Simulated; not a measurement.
# Simulated STM of Cu(111)-(2x1)-In surface alloy, part 2 of 2

What would an STM show on Cu(111)-(2x1)-In surface alloy at several biases?

Plane-wave DFT, r2SCAN, built-in PAW (the session's first sound run).

So far, work function, upper face (eV): step 2 (relaxation) 4.00.

## (3) Images and spectra (continued)

Band density in the ca plane at fractional y = 0.000, with atoms of Cu and In within 0.2 Å of it.

Ten steps, logarithmic in the rise over the least value, from '0' (0.00 × 1e0 Å⁻³) to '9' (8.42 × 1e0 Å⁻³), each cell a mean:
```
01368630000000000001463100000000000000000000
00134310011000011001121000000000000000000000
00011100012100121100000000000000000000000000
00000000122100122100000000000000000000000000
00122100011100011000000000000000000000000000
01256520000000000000000000000000000000000000
01489730000000000000000100000000000000000000
01368630000000000000000100000000000000000000
00134310011000011000000000000000000000000000
00011100012100111000000000000000000000000000
00000000112100121100000000000000000000000000
00122100011100011000100000000000000000000000
01256520000000000001342100000000000000000000
01489730000000000002574100000000000000000000
```
Columns run along c (16.0 Å, from fractional 0.30 to 0.97 of the cell), rows up along a (5.1 Å). Atoms in or near the plane, at fractional coordinates: Cu at (0.36, 0.00), Cu at (0.36, 0.50), Cu at (0.62, 0.00), In at (0.65, 0.50).

By hand: a state at energy E under a flat barrier decays with κ = 0.512 √(barrier in eV) Å⁻¹. For the window at +0.3 V the mean barrier is 4.02 − (+0.15) = 3.87 eV, so κ = 1.01 Å⁻¹ for states at the zone centre; the fit gives 1.12 Å⁻¹. It is larger, as for states with momentum along the surface, which decay faster.

Over the biases and setpoints the corrugation runs from 0.26 to 0.67 Å.

## (4) Varying the input

A run with a changed input: it repeats the earlier run that gave the images with kpoints.mp_grid.grid from [12, 30, 1] to [4, 7, 1]; its output block differs too.

Contents of input.yaml:

```yaml
crystal:
  lattice:
    - [5.1053109602, 0.0, 0.0]
    - [1.27632774, 2.2106644929, 0.0]
    - [0.0, 0.0, 23.7127034153]
  atoms:
    - { symbol: Cu, position: [0.0, 0.0, 0.3584576525] }
    - { symbol: Cu, position: [0.5, 0.0, 0.3584576525] }
    - { symbol: Cu, position: [0.16666667, 0.33333333, 0.4463529226] }
    - { symbol: Cu, position: [0.66666667, 0.33333333, 0.4463529226] }
    - { symbol: Cu, position: [0.337078704, 0.662921296, 0.5330553593] }
    - { symbol: Cu, position: [0.8317288925, 0.6682711075, 0.5315939206] }
    - { symbol: Cu, position: [-0.0045993272, 0.0045993272, 0.6163613719] }
    - { symbol: In, position: [0.4957220704, 0.0042779296, 0.6486180799] }
kpoints:
  mp_grid: { grid: [4, 7, 1] }
hamiltonian:
  xc: r2scan
scf:
  occupations: { method: fermi_dirac, width: 0.05 }
  convergence: { dr2_threshold: 1.0e-09 }
  n_extra_bands: 18
efield:
  axis: 3
  dipole_correction: true
  ramp_position: 0.97
  ramp_width: 0.06
output:
  band_densities: [{ e_range: [-1.0, 0] }, { e_range: [0, 1.0] }]
  write_potential: true
  write_density: true
  volumetric_format: npy
```

On the command line:

```
> dft run input.yaml --threads 4 --pin off --max-ram 6144MiB --backend cpu --events-out ev --progress --plain --runs-dir out
```

Wall time 53 s (4 threads of Arm Neoverse V1, shared host); peak memory 1.6 GiB.

```
                                  quantity  this run  earlier run  difference
            work function, upper face (eV)     4.027        4.023      0.0044
            work function, lower face (eV)     4.722        4.850       -0.13
             dipole along the normal (e·Å)   0.04336      0.05162     -0.0083
              decay constant at -1 V (Å⁻¹)     1.252        1.208       0.044
corrugation at -1 V, setpoint from 3 Å (Å)    0.5156       0.5547      -0.039
              decay constant at +1 V (Å⁻¹)     1.073        1.098      -0.024
corrugation at +1 V, setpoint from 3 Å (Å)    0.5786       0.6403      -0.062
```

What moves beyond 0.01 in its unit (for the dipole 0.5 % and 5e-5 e·Å, for corrugations under 0.1 Å a tenth of their size): dipole along the normal (-0.00826 e·Å), work function, lower face (-0.128 eV), corrugation at +1 V, setpoint from 3 Å (-0.0617 Å), decay constant at -1 V (+0.0442 Å⁻¹) and corrugation at -1 V, setpoint from 3 Å (-0.0391 Å), among others.

The change shows in the results, which are not taken further.

## (5) The same run with other settings

An input spoilt on purpose, to show how the run answers: it repeats the earlier run that gave the images with scf.n_extra_bands from 18 to 0 and scf.occupations from method: fermi_dirac, width: 0.05 to method: fermi_dirac, width: 0.3, and scf.max_iter set to 60; its output block differs too.

input.yaml: that of step 4 with these lines changed.

```diff
@@ -15,3 +15,3 @@
 kpoints:
-  mp_grid: { grid: [4, 7, 1] }
+  mp_grid: { grid: [12, 30, 1] }
 hamiltonian:
@@ -19,5 +19,6 @@
 scf:
-  occupations: { method: fermi_dirac, width: 0.05 }
+  occupations: { method: fermi_dirac, width: 0.3 }
   convergence: { dr2_threshold: 1.0e-09 }
-  n_extra_bands: 18
+  n_extra_bands: 0
+  max_iter: 60
 efield:
```

The job ended after 0.14 s (4 threads; peak memory 0.088 GiB).

The input was rejected at the start.

The program's message: “Error: inconsistent input (scf.n_extra_bands, scf.occupations.method): n_bands = 73 leaves no empty band above the 73 bands per channel that the deck's 146 electrons occupy, and the occupations search …”

The fault put into the input: too few bands.

## (6) Summary of results

| Item | Value |
| --- | --- |
| work function | 4.02 eV |
| filled states, sample bias -0.3 V, setpoint the mean density at 3 Å | corrugation 0.51 Å, highest over In |
| filled states, sample bias -0.3 V, setpoint the mean density at 4.5 Å | corrugation 0.30 Å, highest over In |
| filled states, sample bias -1 V, setpoint the mean density at 3 Å | corrugation 0.55 Å, highest over In |
| filled states, sample bias -1 V, setpoint the mean density at 4.5 Å | corrugation 0.33 Å, highest over In |
| filled states, sample bias -2 V, setpoint the mean density at 3 Å | corrugation 0.49 Å, highest over In |
| filled states, sample bias -2 V, setpoint the mean density at 4.5 Å | corrugation 0.29 Å, highest over In |
| empty states, sample bias +0.3 V, setpoint the mean density at 3 Å | corrugation 0.52 Å, highest over In |
| empty states, sample bias +0.3 V, setpoint the mean density at 4.5 Å | corrugation 0.26 Å, highest over In |
| empty states, sample bias +1 V, setpoint the mean density at 3 Å | corrugation 0.64 Å, highest over In |
| empty states, sample bias +1 V, setpoint the mean density at 4.5 Å | corrugation 0.37 Å, highest over In |
| empty states, sample bias +2 V, setpoint the mean density at 3 Å | corrugation 0.67 Å, highest over In |
| empty states, sample bias +2 V, setpoint the mean density at 4.5 Å | corrugation 0.38 Å, highest over In |

In words: The bright spots lie over In in the filled states and over In in the empty states, with corrugations from 0.26 to 0.67 Å. Between 3 and 5 Å the density falls as exp(−2κz) with κ from 1.04 to 1.24 Å⁻¹, so the current drops by a factor of 7.9 to 12 per ångström. The Tersoff-Hamann model takes an s-wave tip and leaves out forces between tip and sample. The in-plane cell was held at the value typed in, not relaxed. Spin-orbit coupling is left out, which matters for the bands of elements this heavy.

[Logs are printed without paths, hosts, clocks, repeated set-up lines and the standing remarks that a program may print on its own settings, such as how far it seeks lower states.]

[Hosts, paths, dates, database ids (printed as entryN), source tags and the programs' standing remarks are cut or masked in the printed files.]
